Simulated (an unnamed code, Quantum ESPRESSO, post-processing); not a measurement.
# Thickness dependence of 1T-HfTe2, part 5 of 8

Aim: screening, gap and ionisation potential of 1T-HfTe2 against the number of layers.

Quantum ESPRESSO 7.5; plane-wave DFT, PBEsol, GBRV ultrasoft pseudopotentials; geometry by the unnamed code with PAW datasets.

So far. Step 10 (Ground state, 2 layers: no field): By band count these two levels touch or overlap: there is no gap, and they are no band edges. Step 12 (Ground state, 2 layers: field 0.1 V/Å): By band count these two levels touch or overlap: there is no gap, and they are no band edges.

### Step 13. Electrostatic potential, 2 layers

File n2.f1.pot.in:

```
&inputpp
  prefix = 'n2.f1'
  outdir = './out'
  filplot = 'n2.f1.pot.dat'
  plot_num = 11
/
```

The run is started by

```console
> OMP_NUM_THREADS=1 mpirun -n 4 pp.x -in n2.f1.pot.in > n2.f1.pot.out
```

Numbers from this step:

| Property | Result |
| --- | --- |
| slope of the potential above | 0.1001 eV/Å |
| upper vacuum line continued to the top atoms, over the Fermi level | 4.750 eV |
| slope of the potential below | 0.09992 eV/Å |
| lower vacuum line continued to the bottom atoms, over the Fermi level | 4.997 eV |

The slope in the vacuum is 0.100 eV/Å for an applied 0.10 V/Å, as it should be.

### Step 14. Band structure, 2 layers: no field

File n2.f0.bands.in:

```
&control
  prefix = 'n2.f0.bands'
  outdir = './out'
  pseudo_dir = './pseudo'
  calculation = 'bands'
  tefield = .true.
  dipfield = .true.
/
&system
  ibrav = 0
  nat = 6
  ntyp = 2
  ecutwfc = 40
  ecutrho = 200
  occupations = 'smearing'
  smearing = 'fd'
  degauss = 0.004
  edir = 3
  emaxpos = 0.97
  eopreg = 0.04
  eamp = 0.0
  nbnd = 28
/
&electrons
  conv_thr = 1e-07
  mixing_beta = 0.4
  electron_maxstep = 120
  mixing_mode = 'local-TF'
/
ATOMIC_SPECIES
  Te  127.6000  te_pbesol_v1.uspp.F.UPF
  Hf  178.4900  hf_pbesol_v1.uspp.F.UPF
CELL_PARAMETERS angstrom
  3.90109147526916 0.00000000000000 -0.00000000000000
  -1.95054573763458 3.37844432007000 -0.00000000000000
  -0.00000000000000 -0.00000000000000 27.88629465990000
ATOMIC_POSITIONS crystal
  Te  0.666666666667 0.333333333333 0.316622516079
  Hf  0.000000000000 -0.000000000000 0.381090377181
  Te  0.333333333333 0.666666666667 0.445102144298
  Te  0.666666666667 0.333333333333 0.554897855408
  Hf  -0.000000000000 0.000000000000 0.618909622771
  Te  0.333333333333 0.666666666667 0.683377484262
K_POINTS crystal_b
4
  0.0000000000 0.0000000000 0.0000000000 12
  0.5000000000 0.0000000000 0.0000000000 12
  0.3333333333 0.3333333333 0.0000000000 12
  0.0000000000 0.0000000000 0.0000000000 1
```

The run is started by

```console
> cp -r out/n2.f0.save out/n2.f0.bands.save
> cp out/n2.f0.xml out/n2.f0.bands.xml
> OMP_NUM_THREADS=1 mpirun -n 4 pw.x -nk 4 -in n2.f0.bands.in > n2.f0.bands.out
```

The program printed:

```text
[banner, memory and clock lines left out]
Program PWSCF v.7.5 starts

          URL

     Presently no symmetry can be used with electric field

     Atomic positions and unit cell read from directory:
     ./out/n2.f0.bands.save/

     G-vector sticks info

     bravais-lattice index     =            0
     lattice parameter (alat)  =       7.3720  a.u.
     unit-cell volume          =    2480.2206 (a.u.)^3
     number of atoms/cell      =            6
     number of atomic types    =            2
     number of electrons       =        48.00
     number of Kohn-Sham states=           28
     kinetic-energy cutoff     =      40.0000  Ry
     charge density cutoff     =     200.0000  Ry
     Exchange-correlation= SLA  PW   PSX  PSC
                           (   1   4  10   8   0   0   0)

     celldm(1)=   7.371994  celldm(2)=   0.000000  celldm(3)=   0.000000
     celldm(4)=   0.000000  celldm(5)=   0.000000  celldm(6)=   0.000000

     crystal axes: (cart. coord. in units of alat)
               a(1) = (   1.000000   0.000000  -0.000000 )
               a(2) = (  -0.500000   0.866025  -0.000000 )
               a(3) = (  -0.000000  -0.000000   7.148331 )

     reciprocal axes: (cart. coord. in units 2 pi/alat)
               b(1) = (  1.000000  0.577350  0.000000 )
               b(2) = (  0.000000  1.154701  0.000000 )
               b(3) = (  0.000000  0.000000  0.139893 )

     PseudoPot. # 1 for Te read from file:
     ./pseudo/te_pbesol_v1.uspp.F.UPF
     Pseudo is Ultrasoft + core correction, Zval =  6.0
     Generated by new atomic code, or converted to UPF format
     Using radial grid of  891 points,  5 beta functions with:
                l(1) =   0
                l(2) =   0
                l(3) =   1
                l(4) =   1
                l(5) =   2
     Q(r) pseudized with  6 coefficients,  rinner =    1.800   1.800   1.800
                                                       1.800   1.800

     PseudoPot. # 2 for Hf read from file:
     ./pseudo/hf_pbesol_v1.uspp.F.UPF
     Pseudo is Ultrasoft + core correction, Zval = 12.0
     Generated by new atomic code, or converted to UPF format
     Using radial grid of  921 points,  8 beta functions with:
                l(1) =   0
                l(2) =   0
                l(3) =   0
                l(4) =   1
                l(5) =   1
                l(6) =   2
                l(7) =   2
                l(8) =   3
     Q(r) pseudized with  6 coefficients,  rinner =    1.200   1.200   1.200
                                                       1.200   1.200   1.200
                                                       1.200

     atomic species   valence    mass     pseudopotential
     Te                6.00   127.60000     Te( 1.00)
     Hf               12.00   178.49000     Hf( 1.00)

     No symmetry found

   Cartesian axes

     site n.     atom                  positions (alat units)
         1        Te     tau(   1) = (   0.5000000   0.2886751   2.2633227  )
         2        Hf     tau(   2) = (   0.0000000   0.0000000   2.7241603  )
         3        Te     tau(   3) = (  -0.0000000   0.5773503   3.1817376  )
         4        Te     tau(   4) = (   0.5000000   0.2886751   3.9665938  )
         5        Hf     tau(   5) = (  -0.0000000   0.0000000   4.4241711  )
         6        Te     tau(   6) = (  -0.0000000   0.5773503   4.8850087  )

     number of k points=    37  Fermi-Dirac smearing, width (Ry)=  0.0040
                       cart. coord. in units 2pi/alat
        k(    1) = (   0.0000000   0.0000000   0.0000000), wk =   0.0540541
        k(    2) = (   0.0416667   0.0240563   0.0000000), wk =   0.0540541
        k(    3) = (   0.0833333   0.0481125   0.0000000), wk =   0.0540541
        k(    4) = (   0.1250000   0.0721688   0.0000000), wk =   0.0540541
        k(    5) = (   0.1666667   0.0962250   0.0000000), wk =   0.0540541
        k(    6) = (   0.2083333   0.1202813   0.0000000), wk =   0.0540541
        k(    7) = (   0.2500000   0.1443376   0.0000000), wk =   0.0540541
        k(    8) = (   0.2916667   0.1683938   0.0000000), wk =   0.0540541
        k(    9) = (   0.3333333   0.1924501   0.0000000), wk =   0.0540541
        k(   10) = (   0.3750000   0.2165064   0.0000000), wk =   0.0540541
        k(   11) = (   0.4166667   0.2405626   0.0000000), wk =   0.0540541
        k(   12) = (   0.4583333   0.2646189   0.0000000), wk =   0.0540541
        k(   13) = (   0.5000000   0.2886751   0.0000000), wk =   0.0540541
        k(   14) = (   0.4861111   0.3127314   0.0000000), wk =   0.0540541
        k(   15) = (   0.4722222   0.3367877   0.0000000), wk =   0.0540541
        k(   16) = (   0.4583333   0.3608439   0.0000000), wk =   0.0540541
        k(   17) = (   0.4444444   0.3849002   0.0000000), wk =   0.0540541
        k(   18) = (   0.4305556   0.4089564   0.0000000), wk =   0.0540541
        k(   19) = (   0.4166667   0.4330127   0.0000000), wk =   0.0540541
        k(   20) = (   0.4027778   0.4570690   0.0000000), wk =   0.0540541
        k(   21) = (   0.3888889   0.4811252   0.0000000), wk =   0.0540541
        k(   22) = (   0.3750000   0.5051815   0.0000000), wk =   0.0540541
        k(   23) = (   0.3611111   0.5292377   0.0000000), wk =   0.0540541
        k(   24) = (   0.3472222   0.5532940   0.0000000), wk =   0.0540541
        k(   25) = (   0.3333333   0.5773503   0.0000000), wk =   0.0540541
        k(   26) = (   0.3055556   0.5292377   0.0000000), wk =   0.0540541
        k(   27) = (   0.2777778   0.4811252   0.0000000), wk =   0.0540541
        k(   28) = (   0.2500000   0.4330127   0.0000000), wk =   0.0540541
        k(   29) = (   0.2222222   0.3849002   0.0000000), wk =   0.0540541
        k(   30) = (   0.1944444   0.3367877   0.0000000), wk =   0.0540541
        k(   31) = (   0.1666667   0.2886751   0.0000000), wk =   0.0540541
        k(   32) = (   0.1388889   0.2405626   0.0000000), wk =   0.0540541
        k(   33) = (   0.1111111   0.1924501   0.0000000), wk =   0.0540541
        k(   34) = (   0.0833333   0.1443376   0.0000000), wk =   0.0540541
        k(   35) = (   0.0555556   0.0962250   0.0000000), wk =   0.0540541
        k(   36) = (   0.0277778   0.0481125   0.0000000), wk =   0.0540541
        k(   37) = (   0.0000000   0.0000000   0.0000000), wk =   0.0540541

     Dense  grid:   118533 G-vectors     FFT dimensions: (  36,  36, 240)

     Smooth grid:    84771 G-vectors     FFT dimensions: (  30,  30, 216)

     Check: negative core charge=   -0.000010

     The potential is recalculated from file :
     ./out/n2.f0.bands.save/charge-density

     negative rho (up, down):  2.309E-01 0.000E+00

     Adding external electric field

[...]
-9.4736  -9.3265  -9.1114  -9.0476  -3.8018  -3.7683  -2.6863  -2.2688
    -1.3686  -1.2946  -0.8576  -0.7940  -0.6805  -0.0942   0.3057   0.5555
     1.2584   1.3967   4.0741   4.0767

          k = 0.4861 0.3127 0.0000 ( 10554 PWs)   bands (ev):

   -61.3727 -61.3726 -30.0525 -30.0524 -29.9908 -29.9907 -29.9649 -29.9647
    -9.4700  -9.3233  -9.1102  -9.0473  -3.7932  -3.7609  -2.6830  -2.2685
    -1.3674  -1.2902  -0.8711  -0.8165  -0.6646  -0.1015   0.2164   0.4585
     1.3354   1.4772   4.0570   4.0679

          k = 0.4722 0.3368 0.0000 ( 10532 PWs)   bands (ev):

   -61.3727 -61.3726 -30.0519 -30.0518 -29.9919 -29.9917 -29.9647 -29.9646
    -9.4595  -9.3138  -9.1066  -9.0466  -3.7677  -3.7390  -2.6733  -2.2678
    -1.3647  -1.2773  -0.9103  -0.8630  -0.6376  -0.1316   0.0123   0.2410
     1.4961   1.6632   4.0227   4.0476

          k = 0.4583 0.3608 0.0000 ( 10544 PWs)   bands (ev):

   -61.3727 -61.3725 -30.0509 -30.0508 -29.9938 -29.9937 -29.9646 -29.9645
    -9.4424  -9.2986  -9.1008  -9.0455  -3.7253  -3.7029  -2.6576  -2.2673
    -1.3630  -1.2574  -0.9726  -0.9150  -0.6174  -0.2936  -0.1240  -0.0188
     1.6723   1.8826   3.9886   4.0248

          k = 0.4444 0.3849 0.0000 ( 10548 PWs)   bands (ev):

   -61.3726 -61.3725 -30.0495 -30.0494 -29.9964 -29.9963 -29.9645 -29.9644
    -9.4193  -9.2784  -9.0930  -9.0441  -3.6665  -3.6529  -2.6366  -2.2679
    -1.3673  -1.2354  -1.0545  -0.9669  -0.6099  -0.5595  -0.2841  -0.1791
     1.8444   2.1013   3.9566   4.0053

          k = 0.4306 0.4090 0.0000 ( 10562 PWs)   bands (ev):

   -61.3726 -61.3725 -30.0478 -30.0477 -29.9996 -29.9995 -29.9643 -29.9642
    -9.3912  -9.2545  -9.0835  -9.0425  -3.5917  -3.5900  -2.6116  -2.2707
    -1.3888  -1.2436  -1.1361  -1.0196  -0.8074  -0.6171  -0.5242  -0.2402
     2.0103   2.3056   3.9164   3.9884

          k = 0.4167 0.4330 0.0000 ( 10574 PWs)   bands (ev):

   -61.3726 -61.3725 -30.0458 -30.0457 -30.0032 -30.0031 -29.9640 -29.9639
    -9.3591  -9.2284  -9.0726  -9.0408  -3.5151  -3.5017  -2.5844  -2.2769
    -1.4516  -1.3804  -1.1520  -1.0769  -0.9841  -0.7021  -0.6363  -0.3111
     2.1725   2.4906   3.8537   3.9267

          k = 0.4028 0.4571 0.0000 ( 10552 PWs)   bands (ev):

   -61.3725 -61.3724 -30.0434 -30.0432 -30.0072 -30.0071 -29.9637 -29.9636
    -9.3246  -9.2024  -9.0609  -9.0388  -3.4301  -3.3972  -2.5576  -2.2877
    -1.5918  -1.5854  -1.1973  -1.1240  -1.0367  -0.7917  -0.6680  -0.3884
     2.3348   2.6551   3.7699   3.8221

          k = 0.3889 0.4811 0.0000 ( 10540 PWs)   bands (ev):

   -61.3725 -61.3724 -30.0407 -30.0406 -30.0114 -30.0113 -29.9635 -29.9633
    -9.2891  -9.1794  -9.0488  -9.0360  -3.3375  -3.2795  -2.5356  -2.3047
    -1.8131  -1.7776  -1.2760  -1.1404  -1.0148  -0.8259  -0.7025  -0.4673
     2.5006   2.7984   3.6778   3.7021

          k = 0.3750 0.5052 0.0000 ( 10542 PWs)   bands (ev):

   -61.3725 -61.3724 -30.0377 -30.0376 -30.0158 -30.0156 -29.9633 -29.9631
    -9.2545  -9.1628  -9.0371  -9.0316  -3.2419  -3.1506  -2.5250  -2.3330
    -2.0102  -1.9820  -1.3452  -1.1294  -0.9832  -0.8488  -0.7248  -0.5423
     2.6719   2.9166   3.5760   3.5828

          k = 0.3611 0.5292 0.0000 ( 10544 PWs)   bands (ev):

   -61.3725 -61.3723 -30.0346 -30.0345 -30.0200 -30.0199 -29.9631 -29.9629
    -9.2226  -9.1557  -9.0269  -9.0254  -3.1519  -3.0137  -2.5354  -2.3914
    -2.1573  -2.1496  -1.3972  -1.0986  -0.9578  -0.8865  -0.7222  -0.6075
     2.8489   3.0018   3.4500   3.4851

          k = 0.3472 0.5533 0.0000 ( 10532 PWs)   bands (ev):

   -61.3724 -61.3723 -30.0313 -30.0311 -30.0241 -30.0240 -29.9629 -29.9628
    -9.1950  -9.1592  -9.0195  -9.0193  -3.0838  -2.8787  -2.5649  -2.5024
    -2.2369  -2.2341  -1.4293  -1.0536  -0.9467  -0.9330  -0.7048  -0.6569
     3.0265   3.0474   3.3347   3.3885

          k = 0.3333 0.5774 0.0000 ( 10488 PWs)   bands (ev):

   -61.3724 -61.3723 -30.0279 -30.0278 -30.0276 -30.0275 -29.9628 -29.9627
    -9.1731  -9.1731  -9.0166  -9.0165  -3.0589  -2.7996  -2.5818  -2.5818
    -2.2572  -2.2571  -1.4400  -1.0183  -0.9561  -0.9561  -0.6855  -0.6855
     3.0594   3.1395   3.2986   3.2987

          k = 0.3056 0.5292 0.0000 ( 10546 PWs)   bands (ev):

   -61.3725 -61.3723 -30.0338 -30.0337 -30.0206 -30.0205 -29.9631 -29.9630
    -9.2298  -9.1495  -9.0326  -9.0324  -3.1070  -2.9661  -2.5606  -2.4210
    -2.1673  -2.1566  -1.4007  -1.0766  -1.0427  -0.8151  -0.6755  -0.6704
     2.9952   3.0259   3.1660   3.5761

          k = 0.2778 0.4811 0.0000 ( 10569 PWs)   bands (ev):

   -61.3725 -61.3724 -30.0371 -30.0370 -30.0133 -30.0132 -29.9638 -29.9636
    -9.3267  -9.1597  -9.0854  -9.0847  -3.1127  -3.0800  -2.5775  -2.3430
    -1.9077  -1.8594  -1.3057  -1.1947  -1.1016  -0.7245  -0.6000  -0.5862
     2.8740   2.9227   3.1162   3.4563

          k = 0.2500 0.4330 0.0000 ( 10593 PWs)   bands (ev):

   -61.3727 -61.3726 -30.0372 -30.0371 -30.0061 -30.0060 -29.9650 -29.9649
    -9.4682  -9.2413  -9.1692  -9.1419  -3.0532  -2.9938  -2.6106  -2.2819
    -1.6390  -1.4950  -1.4020  -1.1172  -1.0726  -0.8109  -0.4334  -0.3642
     2.7935   2.7969   3.0473   3.3622

          k = 0.2222 0.3849 0.0000 ( 10597 PWs)   bands (ev):

   -61.3729 -61.3728 -30.0339 -30.0338 -29.9992 -29.9991 -29.9667 -29.9666
    -9.6521  -9.4009  -9.2706  -9.1884  -2.8964  -2.7508  -2.6415  -2.1937
    -1.7115  -1.2367  -1.1501  -1.0949  -0.9051  -0.8009  -0.2437  -0.1013
     2.6466   2.7156   2.9493   3.2959

          k = 0.1944 0.3368 0.0000 ( 10617 PWs)   bands (ev):

   -61.3732 -61.3731 -30.0275 -30.0273 -29.9929 -29.9928 -29.9689 -29.9688
    -9.8652  -9.6002  -9.3792  -9.2424  -2.7028  -2.6594  -2.4334  -2.0582
    -1.8147  -1.2474  -0.9563  -0.8185  -0.6453  -0.6065  -0.0503   0.1743
     2.4912   2.6137   2.8897   3.2178

          k = 0.1667 0.2887 0.0000 ( 10621 PWs)   bands (ev):

   -61.3735 -61.3734 -30.0185 -30.0184 -29.9872 -29.9871 -29.9714 -29.9713
   -10.0884  -9.8150  -9.4881  -9.3031  -2.8502  -2.4581  -2.1776  -1.8455
    -1.6142  -1.3143  -0.7215  -0.5650  -0.3501  -0.3230   0.1178   0.4459
     2.3661   2.5248   2.8938   3.1198

          k = 0.1389 0.2406 0.0000 ( 10631 PWs)   bands (ev):

   -61.3738 -61.3737 -30.0080 -30.0078 -29.9824 -29.9823 -29.9740 -29.9739
   -10.3039 -10.0258  -9.5915  -9.3657  -3.0630  -2.4198  -1.9892  -1.5971
    -1.1300  -1.1285  -0.5574  -0.3971  -0.0567   0.0269   0.2653   0.6888
     2.2957   2.4804   2.9500   3.0369

          k = 0.1111 0.1925 0.0000 ( 10639 PWs)   bands (ev):

   -61.3741 -61.3740 -29.9969 -29.9968 -29.9786 -29.9785 -29.9764 -29.9763
   -10.4973 -10.2170  -9.6842  -9.4252  -3.2819  -2.5132  -1.7675  -1.3676
    -0.7340  -0.6284  -0.3694  -0.2472   0.0872   0.4076   0.5167   0.8773
     2.2743   2.4794   2.9865   2.9995

          k = 0.0833 0.1443 0.0000 ( 10643 PWs)   bands (ev):

   -61.3744 -61.3743 -29.9867 -29.9866 -29.9791 -29.9790 -29.9751 -29.9750
   -10.6577 -10.3768  -9.7615  -9.4768  -3.4723  -2.6435  -1.5037  -1.1161
    -0.5290  -0.5172   0.0152   0.1453   0.2481   0.7233   0.8848   1.0577
     2.2797   2.4952   2.9311   2.9461

          k = 0.0556 0.0962 0.0000 ( 10657 PWs)   bands (ev):

   -61.3746 -61.3745 -29.9809 -29.9807 -29.9784 -29.9783 -29.9730 -29.9728
   -10.7774 -10.4966  -9.8196  -9.5166  -3.6168  -2.7578  -1.2116  -0.8585
    -0.5339  -0.4936  -0.1129   0.6578   0.8876   0.9078   1.2712   1.3820
     2.2907   2.5038   2.7680   2.7943

          k = 0.0278 0.0481 0.0000 ( 10657 PWs)   bands (ev):

   -61.3748 -61.3746 -29.9820 -29.9819 -29.9731 -29.9729 -29.9716 -29.9715
   -10.8512 -10.5707  -9.8555  -9.5416  -3.7065  -2.8329  -0.9123  -0.6454
    -0.5496  -0.5045  -0.3209   0.6876   1.4183   1.5291   1.6249   1.7392
     2.2925   2.4828   2.5379   2.5772

          k = 0.0000 0.0000 0.0000 ( 10673 PWs)   bands (ev):

   -61.3748 -61.3747 -29.9824 -29.9822 -29.9713 -29.9713 -29.9711 -29.9711
   -10.8761 -10.5958  -9.8677  -9.5502  -3.7369  -2.8589  -0.6913  -0.5565
    -0.5565  -0.5115  -0.5115   0.6538   1.7814   1.7814   1.9376   1.9376
     2.2472   2.4013   2.4013   2.4205

     XML data file, pseudopotentials, collected wavefunctions

[key lines of the parts left out:]
Dipole field          0.0000 Ry au,
```

Read from the output:

- dipole along the normal: 0 e·Å
- valence top, on the run's zero: 1.938 eV
- conduction bottom, on the run's zero: 1.258 eV

Band numbers count within the set of bands kept for display. Electronic bands along the path, in eV, zero at the Fermi level; # counts the bands kept:

| point | #9 | #10 | #11 | #12 | #13 | #14 | #15 | #16 |
| --- | --- | --- | --- | --- | --- | --- | --- | --- |
| Γ | 0.44 | 0.44 | 0.60 | 0.60 | 0.91 | 1.06 | 1.06 | 1.08 |
| halfway | -1.41 | -0.80 | -0.80 | -0.62 | 0.39 | 0.51 | 1.97 | 2.20 |
| M | -2.02 | -1.43 | -1.03 | -0.79 | -0.08 | 0.06 | 2.73 | 2.74 |
| halfway | -2.32 | -2.04 | -1.98 | -1.65 | 0.83 | 1.15 | 2.51 | 2.59 |
| K | -2.30 | -2.30 | -2.03 | -2.03 | 1.72 | 1.80 | 1.96 | 1.96 |
| halfway | -1.69 | -1.66 | -1.22 | -0.89 | 1.03 | 1.18 | 1.55 | 1.78 |
| Γ | 0.44 | 0.44 | 0.60 | 0.60 | 0.91 | 1.06 | 1.06 | 1.08 |

By band count these two levels touch or overlap: there is no gap, and they are no band edges.

### Step 15. Polarisability from the dipole between 0 and 0.1 V/A, 2 layers

Read from the output:

* change of slope in the vacuum: 0.09998 eV/Å
* polarisability a cell: 13.32 Å³
* sheet polarisability 4πα/A: 12.70 Å

Change of the potential energy, second field less first against z:

z (Å), change of the potential energy, second field less first (eV) and a bar from the least value:
```
        0     -0.379 ######
        1     -0.659 
        2     -0.559 ##
        3     -0.459 #####
        4     -0.359 #######
        5     -0.259 #########
        6     -0.161 ###########
        7     -0.071 #############
        8     -0.019 ###############
        9     -0.008 ###############
       10     -0.007 ###############
       11     -0.003 ###############
       12     -0.002 ###############
       13     -0.002 ###############
       14      0.000 ###############
       15      0.002 ###############
       16      0.002 ###############
       17      0.004 ###############
       18      0.007 ###############
       19      0.008 ###############
       20      0.022 ###############
       21      0.081 #################
       22      0.173 ###################
       23      0.272 #####################
       24      0.372 #######################
       25      0.472 ##########################
       26      0.572 ############################
       27      0.660 ##############################
```

[end of part 5 of 8]

[Logs are printed without paths, hosts, clocks, repeated set-up lines and the standing remarks that a program may print on its own settings, such as how far it seeks lower states.]

[Hosts, paths, dates, database ids (printed as entryN), source tags and the programs' standing remarks are cut or masked in the printed files.]

[Maps of the electrostatic potential energy from the unnamed code leave out the sawtooth potential of an applied field or a dipole correction, so their vacuum need not be flat; planar profiles and work functions include it.]
